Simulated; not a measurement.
# Y on Pd(100): change of the work function, part 2 of 4

How does Y on the hollow site change the work function of Pd(100) as the layer fills?

Plane-wave DFT, PBEsol, built-in PAW (the session's first sound run).

So far, work function, upper face (eV): step 2 (the clean slab) 5.21.

### Step 3. Adsorbate added, k-mesh 4×4×1, coverage 0.111 ML

System of this step: YPd36 (Y/Pd(100)). The cell holds 37 atoms: 36 Pd and 1 Y. Cell: a = 8.252 Å, b = 8.252 Å, c = 26.612 Å, α = 90.0°, β = 90.0°, γ = 90.0°. Vacuum lies along c.

The clean slab as it ended is repeated in the plane and the adsorbate is set on one face; the cell's size fixes the coverage, and the k-mesh shrinks with it to keep the sampling density about even. Adsorbate and upper layers relax, since the dipole depends on the height.

Contents of input.yaml:

```yaml
crystal:
  lattice:
    - [8.2519361364, 0.0, 0.0]
    - [0.0, 8.2519361364, 0.0]
    - [0.0, 0.0, 26.611522261]
  atoms:
    - { symbol: Pd, position: [0.1666666667, 0.1666666667, 0.3381993676] }
    - { symbol: Pd, position: [0.0, 0.0, 0.4112880087] }
    - { symbol: Pd, position: [0.1666666667, 0.1666666667, 0.4833303316] }
    - { symbol: Pd, position: [0.0, 0.0, 0.5545194347] }
    - { symbol: Pd, position: [0.1666666667, 0.5, 0.3381993676] }
    - { symbol: Pd, position: [0.0, 0.3333333333, 0.4112880087] }
    - { symbol: Pd, position: [0.1666666667, 0.5, 0.4833303316] }
    - { symbol: Pd, position: [0.0, 0.3333333333, 0.5545194347] }
    - { symbol: Pd, position: [0.1666666667, 0.8333333333, 0.3381993676] }
    - { symbol: Pd, position: [0.0, 0.6666666667, 0.4112880087] }
    - { symbol: Pd, position: [0.1666666667, 0.8333333333, 0.4833303316] }
    - { symbol: Pd, position: [0.0, 0.6666666667, 0.5545194347] }
    - { symbol: Pd, position: [0.5, 0.1666666667, 0.3381993676] }
    - { symbol: Pd, position: [0.3333333333, 0.0, 0.4112880087] }
    - { symbol: Pd, position: [0.5, 0.1666666667, 0.4833303316] }
    - { symbol: Pd, position: [0.3333333333, 0.0, 0.5545194347] }
    - { symbol: Pd, position: [0.5, 0.5, 0.3381993676] }
    - { symbol: Pd, position: [0.3333333333, 0.3333333333, 0.4112880087] }
    - { symbol: Pd, position: [0.5, 0.5, 0.4833303316] }
    - { symbol: Pd, position: [0.3333333333, 0.3333333333, 0.5545194347] }
    - { symbol: Pd, position: [0.5, 0.8333333333, 0.3381993676] }
    - { symbol: Pd, position: [0.3333333333, 0.6666666667, 0.4112880087] }
    - { symbol: Pd, position: [0.5, 0.8333333333, 0.4833303316] }
    - { symbol: Pd, position: [0.3333333333, 0.6666666667, 0.5545194347] }
    - { symbol: Pd, position: [0.8333333333, 0.1666666667, 0.3381993676] }
    - { symbol: Pd, position: [0.6666666667, 0.0, 0.4112880087] }
    - { symbol: Pd, position: [0.8333333333, 0.1666666667, 0.4833303316] }
    - { symbol: Pd, position: [0.6666666667, 0.0, 0.5545194347] }
    - { symbol: Pd, position: [0.8333333333, 0.5, 0.3381993676] }
    - { symbol: Pd, position: [0.6666666667, 0.3333333333, 0.4112880087] }
    - { symbol: Pd, position: [0.8333333333, 0.5, 0.4833303316] }
    - { symbol: Pd, position: [0.6666666667, 0.3333333333, 0.5545194347] }
    - { symbol: Pd, position: [0.8333333333, 0.8333333333, 0.3381993676] }
    - { symbol: Pd, position: [0.6666666667, 0.6666666667, 0.4112880087] }
    - { symbol: Pd, position: [0.8333333333, 0.8333333333, 0.4833303316] }
    - { symbol: Pd, position: [0.6666666667, 0.6666666667, 0.5545194347] }
    - { symbol: "Y", position: [0.1666666667, 0.1666666667, 0.6618006324] }
kpoints:
  mp_grid: { grid: [4, 4, 1] }
hamiltonian:
  xc: pbesol
scf:
  occupations: { method: fermi_dirac, width: 0.1 }
  convergence: { dr2_threshold: 1.0e-08 }
efield:
  axis: 3
  dipole_correction: true
  ramp_position: 0.97
  ramp_width: 0.06
relax:
  f_tol: 0.02
  max_steps: 60
  constraints:
    - { sites: [0, 1, 4, 5, 8, 9, 12, 13, 16, 17, 20, 21, 24, 25, 28, 29, 32, 33] }
output:
  bader: true
  write_potential: true
  write_density: true
  volumetric_format: npy
```

Run with:

```console
$ dft run input.yaml --threads 4 --pin off --max-ram 12288MiB --backend cpu --events-out ev --progress --plain --runs-dir out
```

Numbers of over 12 decimals in the logs are rounded to 6 here.

Output:

```text
[...]
Crystal: 37 atoms, lattice volume = 1812.097 Å³
Basis set: ecut = 420 eV, 35457 PW (Γ), exchange–correlation on 120×120×360 points (8 copies of the dense FFT grid, shifted against one another)
Bands: 396, of which v1, the nominal top of the filled ones, is band 330 counted from 1 (329 counted from 0)
Symmetry: 8 space group operations
[...]
k-points: 6 of 16
[...]
SCF iter   1: F=—  HF=-252419.153006 eV  |F-HF|=—  |Δ(HF+E_count)|=         —  Δρ=1.33e-2  dr2=1.65e1  ethr=1.77e-3  p=0.630 e·Å  D=6.29e-2 V/Å  ΔV_dip=-1.67 eV  dr2_dipole=6.59e-3  V_vac-E_F(+/−)=3.10/4.77 eV  ⟨swp⟩=7.2  Hψ=10141  notcnv=0  defer=98
[...]
SCF iter  14: F=-252418.496700 eV  HF=-252418.496700 eV  |F-HF|=1.15e-8  |Δ(HF+E_count)|=   4.20e-8  Δρ=2.88e-7  dr2=4.45e-9  ethr=1.52e-12  p=0.753 e·Å  D=7.52e-2 V/Å  ΔV_dip=-2.00 eV  dr2_dipole=5.21e-10  V_vac-E_F(+/−)=3.21/5.21 eV  ⟨swp⟩=9.2  Hψ=14751  notcnv=0
SCF 1 converged in 14 iterations: F = -252418.496700 eV  dr2 = 4.45e-9
[...]
relax step   1: F+E_penalty+E_count = -252418.49669992 eV  Δ(F+E_penalty+E_count) = +0.000e0 eV  max|allowed force component| = 3.567e0 eV/Å  Δτ_max = 0.0000 Å  (14 SCF iters, accepted)
[...]
SCF iter   1: F=—  HF=-252419.384426 eV  |F-HF|=—  |Δ(HF+E_count)|=         —  Δρ=2.17e-3  dr2=1.62e-1  ethr=1.68e-5  p=0.753 e·Å  D=7.52e-2 V/Å  ΔV_dip=-2.00 eV  dr2_dipole=1.64e-2  V_vac-E_F(+/−)=3.21/5.21 eV  ⟨swp⟩=2.2  Hψ=8669  notcnv=0  defer=179
[...]
eigensolver tolerance schedule calibrated: the retry pair's looser diagonalisation under-reported the residual by θ = 0.31 (0.14/decade); ethr = c·dr2/N_el runs at the constant in force after the calibration composes with the one it found (an armed cap, an earlier calibration), c = 5.2e-2
[...]
SCF iter   2: F=—  HF=-252419.374149 eV  |F-HF|=—  |Δ(HF+E_count)|=   1.03e-2  Δρ=1.21e-3  dr2=5.11e-2  ethr=1.28e-5  p=0.786 e·Å  D=7.85e-2 V/Å  ΔV_dip=-2.09 eV  dr2_dipole=1.55e-3  V_vac-E_F(+/−)=3.12/5.21 eV  ⟨swp⟩=2.2  Hψ=3785  notcnv=0  defer=179
[...]
SCF iter  12: F=-252419.366839 eV  HF=-252419.366839 eV  |F-HF|=2.08e-8  |Δ(HF+E_count)|=   5.78e-8  Δρ=4.06e-7  dr2=4.61e-9  ethr=1.00e-12  p=0.798 e·Å  D=7.97e-2 V/Å  ΔV_dip=-2.12 eV  dr2_dipole=2.12e-10  V_vac-E_F(+/−)=3.09/5.21 eV  ⟨swp⟩=9.0  Hψ=14068  notcnv=0
SCF 2 converged in 12 iterations: F = -252419.366839 eV  dr2 = 4.61e-9
relax step   2: F+E_penalty+E_count = -252419.36683862 eV  Δ(F+E_penalty+E_count) = -8.701e-1 eV  max|allowed force component| = 3.891e0 eV/Å  Δτ_max = 0.1950 Å  (12 SCF iters, accepted)
SCF iter   1: F=—  HF=-252420.291149 eV  |F-HF|=—  |Δ(HF+E_count)|=         —  Δρ=2.49e-3  dr2=2.00e-1  ethr=2.54e-4  p=0.798 e·Å  D=7.97e-2 V/Å  ΔV_dip=-2.12 eV  dr2_dipole=2.60e-2  V_vac-E_F(+/−)=3.09/5.21 eV  ⟨swp⟩=5.3  Hψ=6186  notcnv=0  defer=188
[...]
SCF iter  12: F=-252420.268937 eV  HF=-252420.268937 eV  |F-HF|=3.20e-8  |Δ(HF+E_count)|=   7.90e-8  Δρ=4.74e-7  dr2=8.57e-9  ethr=1.52e-12  p=0.839 e·Å  D=8.38e-2 V/Å  ΔV_dip=-2.23 eV  dr2_dipole=8.57e-10  V_vac-E_F(+/−)=2.98/5.21 eV  ⟨swp⟩=7.7  Hψ=15051  notcnv=0
SCF 3 converged in 12 iterations: F = -252420.268937 eV  dr2 = 8.57e-9
[...]
relax step   3: F+E_penalty+E_count = -252420.26893730 eV  Δ(F+E_penalty+E_count) = -9.021e-1 eV  max|allowed force component| = 3.849e0 eV/Å  Δτ_max = 0.1945 Å  (12 SCF iters, accepted)
[...]
relax step   4: F+E_penalty+E_count = -252421.03929345 eV  Δ(F+E_penalty+E_count) = -7.704e-1 eV  max|allowed force component| = 3.238e0 eV/Å  Δτ_max = 0.1920 Å  (13 SCF iters, accepted)
[...]
relax step   5: F+E_penalty+E_count = -252421.59529429 eV  Δ(F+E_penalty+E_count) = -5.560e-1 eV  max|allowed force component| = 1.903e0 eV/Å  Δτ_max = 0.1976 Å  (13 SCF iters, accepted)
[...]
relax step   6: F+E_penalty+E_count = -252421.84033896 eV  Δ(F+E_penalty+E_count) = -2.450e-1 eV  max|allowed force component| = 9.895e-1 eV/Å  Δτ_max = 0.2000 Å  (14 SCF iters, accepted)
[...]
relax step   7: F+E_penalty+E_count = -252421.92544869 eV  Δ(F+E_penalty+E_count) = -8.511e-2 eV  max|allowed force component| = 2.459e-1 eV/Å  Δτ_max = 0.1200 Å  (13 SCF iters, accepted)
SCF iter   1: F=—  HF=-252421.931336 eV  |F-HF|=—  |Δ(HF+E_count)|=         —  Δρ=5.01e-4  dr2=1.51e-2  ethr=1.47e-5  p=0.712 e·Å  D=7.11e-2 V/Å  ΔV_dip=-1.89 eV  dr2_dipole=3.71e-3  V_vac-E_F(+/−)=3.32/5.21 eV  ⟨swp⟩=3.2  Hψ=4327  notcnv=0  defer=215
[...]
SCF iter  10: F=-252421.929725 eV  HF=-252421.929725 eV  |F-HF|=3.54e-8  |Δ(HF+E_count)|=   5.33e-8  Δρ=4.51e-7  dr2=7.78e-9  ethr=1.52e-12  p=0.701 e·Å  D=7.00e-2 V/Å  ΔV_dip=-1.86 eV  dr2_dipole=1.42e-11  V_vac-E_F(+/−)=3.35/5.21 eV  ⟨swp⟩=8.7  Hψ=14039  notcnv=0
SCF 8 converged in 10 iterations: F = -252421.929725 eV  dr2 = 7.78e-9
[...]
relax step   8: F+E_penalty+E_count = -252421.92972517 eV  Δ(F+E_penalty+E_count) = -4.276e-3 eV  max|allowed force component| = 1.026e-2 eV/Å  Δτ_max = 0.0255 Å  (10 SCF iters, accepted)
NSCF: frozen V_eff on 6 k-points
[...]
WARN: The output density's exchange-correlation potential varies sharply where the density is thin. Do not read a vacuum level from v_tot or v_xc, or from such a field of the output density. On a cell that repeats whose density bears no net charge and no dipole along the vacuum's axis use v_es (v_loc + v_h of the components); under efield.dipole_correction with no amplitude use v_es + v_field, which holds any externa [...]
SCF converged after 10 iterations
Free energy (F): -252421.929725 eV
[...]
Internal energy: -252419.751178 eV  (E = F + TS)
E sigma→0 (E₀):  -252420.840451 eV
Entropy (-TS):   -2.178547 eV (-58.880 meV/atom)
Fermi energy:    3.000337 eV
Dipole field:    D = 0.069956 V/Å  (p = 0.700556 e·Å, saw-weighted, corrected)
Work function:   Φ+ = 3.3508 eV   Φ− = 5.2124 eV
[...]
--- Forces (eV/Å), atoms counted from 1 ---
  atom   1  Pd     0.00000000     0.00000000     0.26386126
  atom   2  Pd     0.04979294     0.04979294    -0.16624018
  atom   3  Pd     0.00000000    -0.00000000     0.01026486
  atom   4  Pd    -0.00061968    -0.00061968     0.00111975
  atom   5  Pd     0.00000000     0.00682857     0.27553534
  atom   6  Pd     0.04979294    -0.04979294    -0.16624018
  atom   7  Pd    -0.00000000    -0.00253181     0.00159515
  atom   8  Pd    -0.00061968     0.00061968     0.00111975
  atom   9  Pd     0.00000000    -0.00682857     0.27553534
  atom  10  Pd     0.00572765     0.00000000    -0.29621926
  atom  11  Pd    -0.00000000     0.00253181     0.00159515
  atom  12  Pd     0.00237041     0.00000000    -0.00297467
  atom  13  Pd     0.00682857     0.00000000     0.27553534
  atom  14  Pd    -0.04979294     0.04979294    -0.16624018
  atom  15  Pd    -0.00253181     0.00000000     0.00159515
  atom  16  Pd     0.00061968    -0.00061968     0.00111975
  atom  17  Pd     0.00863775     0.00863775     0.26134487
  atom  18  Pd    -0.04979294    -0.04979294    -0.16624018
  atom  19  Pd    -0.00114734    -0.00114734    -0.00103297
  atom  20  Pd     0.00061968     0.00061968     0.00111975
  atom  21  Pd     0.00863775    -0.00863775     0.26134487
  atom  22  Pd    -0.00572765     0.00000000    -0.29621926
  atom  23  Pd    -0.00114734     0.00114734    -0.00103297
  atom  24  Pd    -0.00237041     0.00000000    -0.00297467
  atom  25  Pd    -0.00682857     0.00000000     0.27553534
  atom  26  Pd    -0.00000000     0.00572765    -0.29621926
  atom  27  Pd     0.00253181     0.00000000     0.00159515
  atom  28  Pd     0.00000000     0.00237041    -0.00297467
  atom  29  Pd    -0.00863775     0.00863775     0.26134487
  atom  30  Pd    -0.00000000    -0.00572765    -0.29621926
  atom  31  Pd     0.00114734    -0.00114734    -0.00103297
  atom  32  Pd     0.00000000    -0.00237041    -0.00297467
  atom  33  Pd    -0.00863775    -0.00863775     0.26134487
  atom  34  Pd    -0.00000000     0.00000000    -0.55641990
  atom  35  Pd     0.00114734     0.00114734    -0.00103297
  atom  36  Pd    -0.00000000     0.00000000    -0.00024552
  atom  37  Y     -0.00000000    -0.00000000    -0.00997350
  max |Σ_I F_I| component: 6.95e-7 eV/Å
--- Band table (eV; the first three rows and the last of 6) ---
  k-point 0: bands = [... 326 lower, 2.8818, 2.8974, 2.9230, 2.9376, 2.9615, 2.9615, 2.9878, 3.0159, ... 62 higher]
  k-point 1: bands = [... 326 lower, 2.8669, 2.9069, 2.9189, 2.9295, 2.9506, 3.0008, 3.0397, 3.0442, ... 62 higher]
  k-point 2: bands = [... 326 lower, 2.9050, 2.9125, 2.9425, 2.9451, 2.9799, 3.0213, 3.0230, 3.1017, ... 62 higher]
  k-point 5: bands = [... 326 lower, 2.9518, 2.9552, 3.0104, 3.0104, 3.0518, 3.0520, 3.2682, 3.2883, ... 62 higher]
--- Relaxed structure (8 steps of the walk, 8 accepted, 0 SCFs on fresh bases) ---
  F+E_penalty+E_count = -252421.92972517 eV   max|allowed force component| = 1.026e-2 eV/Å
  atoms:
    - { symbol: Pd, position: [0.166667, 0.166667, 0.3381993676] }
    - { symbol: Pd, position: [1.6666659794015235e-11, 1.6666659794015235e-11, 0.411288] }
    - { symbol: Pd, position: [0.166667, 0.166667, 0.485080] }
    - { symbol: Pd, position: [-0.00469934, -0.00469934, 0.556822] }
    - { symbol: Pd, position: [0.166667, 0.500000, 0.3381993676] }
    - { symbol: Pd, position: [1.6666659794015235e-11, 0.333333, 0.411288] }
    - { symbol: Pd, position: [0.166667, 0.500069, 0.483594] }
    - { symbol: Pd, position: [-0.00469934, 0.338033, 0.556822] }
    - { symbol: Pd, position: [0.166667, 0.833333, 0.3381993676] }
    - { symbol: Pd, position: [1.6666659794015235e-11, 0.666667, 0.411288] }
    - { symbol: Pd, position: [0.166667, 0.833265, 0.483594] }
    - { symbol: Pd, position: [-0.000407919, 0.666667, 0.555161] }
    - { symbol: Pd, position: [0.500000, 0.166667, 0.3381993676] }
    - { symbol: Pd, position: [0.333333, 1.6666659794015235e-11, 0.411288] }
    - { symbol: Pd, position: [0.500069, 0.166667, 0.483594] }
    - { symbol: Pd, position: [0.338033, -0.00469934, 0.556822] }
    - { symbol: Pd, position: [0.500000, 0.500000, 0.3381993676] }
    - { symbol: Pd, position: [0.333333, 0.333333, 0.411288] }
    - { symbol: Pd, position: [0.500424, 0.500424, 0.483056] }
    - { symbol: Pd, position: [0.338033, 0.338033, 0.556822] }
    - { symbol: Pd, position: [0.500000, 0.833333, 0.3381993676] }
    - { symbol: Pd, position: [0.333333, 0.666667, 0.411288] }
    - { symbol: Pd, position: [0.500424, 0.832909, 0.483056] }
    - { symbol: Pd, position: [0.333741, 0.666667, 0.555161] }
    - { symbol: Pd, position: [0.833333, 0.166667, 0.3381993676] }
    - { symbol: Pd, position: [0.666667, 1.6666659794015235e-11, 0.411288] }
    - { symbol: Pd, position: [0.833265, 0.166667, 0.483594] }
    - { symbol: Pd, position: [0.666667, -0.000407919, 0.555161] }
    - { symbol: Pd, position: [0.833333, 0.500000, 0.3381993676] }
    - { symbol: Pd, position: [0.666667, 0.333333, 0.411288] }
    - { symbol: Pd, position: [0.832909, 0.500424, 0.483056] }
    - { symbol: Pd, position: [0.666667, 0.333741, 0.555161] }
    - { symbol: Pd, position: [0.833333, 0.833333, 0.3381993676] }
    - { symbol: Pd, position: [0.666667, 0.666667, 0.411288] }
    - { symbol: Pd, position: [0.832909, 0.832909, 0.483056] }
    - { symbol: Pd, position: [0.666667, 0.666667, 0.554909] }
    - { symbol: Y, position: [0.166667, 0.166667, 0.619543] }
--- Bader charges: 37 sites ---
  site symbol  charge [e]  shift [e]
     0     Pd     -0.0331     0.0000
     1     Pd      0.0284     0.0000
     2     Pd      0.0135     0.0000
     3     Pd     -0.3042     0.0000
     4     Pd     -0.0325     0.0000
     5     Pd      0.0284     0.0000
     6     Pd      0.0117     0.0000
     7     Pd     -0.3042     0.0000
     8     Pd     -0.0325     0.0000
     9     Pd      0.0302     0.0000
    10     Pd      0.0117     0.0000
    11     Pd     -0.0723     0.0001
    12     Pd     -0.0325     0.0000
    13     Pd      0.0284     0.0000
    14     Pd      0.0117     0.0000
    15     Pd     -0.3042     0.0000
    16     Pd     -0.0277     0.0000
    17     Pd      0.0284     0.0000
    18     Pd      0.0158     0.0000
    19     Pd     -0.3042     0.0000
    20     Pd     -0.0277     0.0000
    21     Pd      0.0302     0.0000
    22     Pd      0.0158     0.0000
    23     Pd     -0.0723     0.0001
    24     Pd     -0.0325     0.0000
    25     Pd      0.0302     0.0000
    26     Pd      0.0117     0.0000
    27     Pd     -0.0723     0.0001
    28     Pd     -0.0277     0.0000
    29     Pd      0.0302     0.0000
    30     Pd      0.0158     0.0000
    31     Pd     -0.0723     0.0001
    32     Pd     -0.0277     0.0000
    33     Pd      0.0334     0.0000
    34     Pd      0.0158     0.0000
    35     Pd     -0.0490     0.0001
    36      Y      1.4377     0.0000
  estimated error of the sums over rays = 5.1e-4 e
```

Elapsed: 33 min, on 4 threads of Arm Neoverse V1, shared host; peak memory 9.1 GiB.

The steps of the relaxation:

```tsv
step	energy less that of the first step (eV)	largest force component (eV/Å)
1	0.0000	3.5668
2	-0.8701	3.8914
3	-1.7722	3.8491
4	-2.5426	3.2381
5	-3.0986	1.9030
6	-3.3436	0.9895
7	-3.4287	0.2459
8	-3.4330	0.0103
```

Forces are held to the 8 operations that the run works with; a distortion that breaks them can't arise in this run.

The atoms that moved most (Å):

```tsv
atom	dx	dy	dz	length
Y37	0.000	0.000	-1.125	1.125
Pd4	-0.039	-0.039	0.061	0.082
Pd16	0.039	-0.039	0.061	0.082
Pd8	-0.039	0.039	0.061	0.082
Pd20	0.039	0.039	0.061	0.082
Pd3	0.000	0.000	0.047	0.047
Pd28	0.000	-0.003	0.017	0.017
Pd12	-0.003	0.000	0.017	0.017
```

The relaxed structure:

```xyz
37
Lattice="8.2519 0.0000 0.0000 0.0000 8.2519 0.0000 0.0000 0.0000 26.6115" Properties=species:S:1:pos:R:3
Pd    1.3753    1.3753    9.0000
Pd    0.0000    0.0000   10.9450
Pd    1.3753    1.3753   12.9087
Pd   -0.0388   -0.0388   14.8179
Pd    1.3753    4.1260    9.0000
Pd    0.0000    2.7506   10.9450
Pd    1.3753    4.1265   12.8692
Pd   -0.0388    2.7894   14.8179
Pd    1.3753    6.8766    9.0000
Pd    0.0000    5.5013   10.9450
Pd    1.3753    6.8760   12.8692
Pd   -0.0034    5.5013   14.7737
Pd    4.1260    1.3753    9.0000
Pd    2.7506    0.0000   10.9450
Pd    4.1265    1.3753   12.8692
Pd    2.7894   -0.0388   14.8179
Pd    4.1260    4.1260    9.0000
Pd    2.7506    2.7506   10.9450
Pd    4.1295    4.1295   12.8548
Pd    2.7894    2.7894   14.8179
Pd    4.1260    6.8766    9.0000
Pd    2.7506    5.5013   10.9450
Pd    4.1295    6.8731   12.8548
Pd    2.7540    5.5013   14.7737
Pd    6.8766    1.3753    9.0000
Pd    5.5013    0.0000   10.9450
Pd    6.8760    1.3753   12.8692
Pd    5.5013   -0.0034   14.7737
Pd    6.8766    4.1260    9.0000
Pd    5.5013    2.7506   10.9450
Pd    6.8731    4.1295   12.8548
Pd    5.5013    2.7540   14.7737
Pd    6.8766    6.8766    9.0000
Pd    5.5013    5.5013   10.9450
Pd    6.8731    6.8731   12.8548
Pd    5.5013    5.5013   14.7670
Y     1.3753    1.3753   16.4870
```

Numbers from this step:

```
energy at zero smearing        : -252420.8405 eV
work function, upper face      : 3.351 eV
work function, lower face      : 5.212 eV
dipole along the normal        : 0.7006 e·Å
step between the vacuum levels : -1.862 eV
```

Running mean over 1.945 Å of the planar mean; the ramp of the sawtooth is left out. Electron's electrostatic potential energy less the Fermi level against z:

```tsv
z (Å)	electron's electrostatic potential energy less the Fermi level (eV)
3.5	5.21
4.0	5.21
4.5	5.21
5.0	5.21
5.5	5.20
6.0	5.18
6.5	5.07
7.0	4.65
7.5	2.83
8.0	-1.57
8.5	-6.10
9.0	-8.00
9.5	-8.32
10.0	-8.38
10.5	-8.45
11.0	-8.57
11.5	-8.73
12.0	-8.80
12.5	-8.70
13.0	-8.63
13.5	-8.67
14.0	-8.68
14.5	-8.53
15.0	-8.03
15.5	-5.62
16.0	-1.44
16.5	1.38
17.0	2.21
17.5	2.68
18.0	3.09
18.5	3.28
19.0	3.33
19.5	3.34
20.0	3.35
20.5	3.35
21.0	3.35
21.5	3.35
22.0	3.35
22.5	3.35
23.0	3.35
23.5	3.35
```

The relaxation took 8 steps and lowered the energy by 3.4 eV; the largest force on the free atoms ends at 0.010 eV/Å.

The covered face has 3.35 eV, -1.86 eV against the clean one; the bare back face has moved by +0.00 eV, a measure of how thin the slab is.

[end of part 2 of 4]

[Logs are printed without paths, hosts, clocks, repeated set-up lines and the standing remarks that a program may print on its own settings, such as how far it seeks lower states.]

[Hosts, paths, dates, database ids (printed as entryN), source tags and the programs' standing remarks are cut or masked in the printed files.]

[Maps of the electrostatic potential energy from the program leave out the sawtooth potential of an applied field or a dipole correction, so their vacuum need not be flat; planar profiles and work functions include it.]
